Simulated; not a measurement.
Records of electronic-structure calculations.

Cr2Mo, from a guessed structure to a relaxed one. It takes space group Fm-3m (No. 225, cubic). Conventional cell: a = 5.842 Å, b = 5.842 Å, c = 5.842 Å, α = 90.00°, β = 90.00°, γ = 90.00°. Nearest to Mo lie 8 Cr at 2.53 Å. Nearest to Cr lie 4 Mo at 2.53 Å. Farther neighbours are not listed. The calculation used DFT, PBE, plane-wave PAW, files of the set soft_1, scalar-relativistic, ferromagnetic start, cell and ions relaxed at zero pressure; PAW set soft_1, with cutoff 420 eV, 8×8×8 k-mesh, Fermi-Dirac occupations, smearing width 0.05 eV, collinear spin, PAW set soft 1, starting moments 1 3 3 μB. The space group, relaxed is Fm-3m. The conventional cell is a = 5.842, b = 5.842, c = 5.842 Å; α = 90.0°, β = 90.0°, γ = 90.0°. The volume per atom is 16.61 Å³ (guess 15.59). The total moment is 4.06 μB in the cell of 3 atoms. It took 1 run, 7.5 s in all on 4 threads of Arm Neoverse V1, shared host (the runs of this entry). Cr2Mo relaxes to Fm-3m with a = 5.842, b = 5.842 and c = 5.842 Å. The guessed volume was 6 % too small. The run is spin-polarised, with a total moment of 4.06 μB a cell (absolute 5.63). The program's warnings: seeded moment not kept.

[Hosts, paths, dates, database ids (printed as entryN), source tags and the programs' standing remarks are cut or masked in the printed files.]
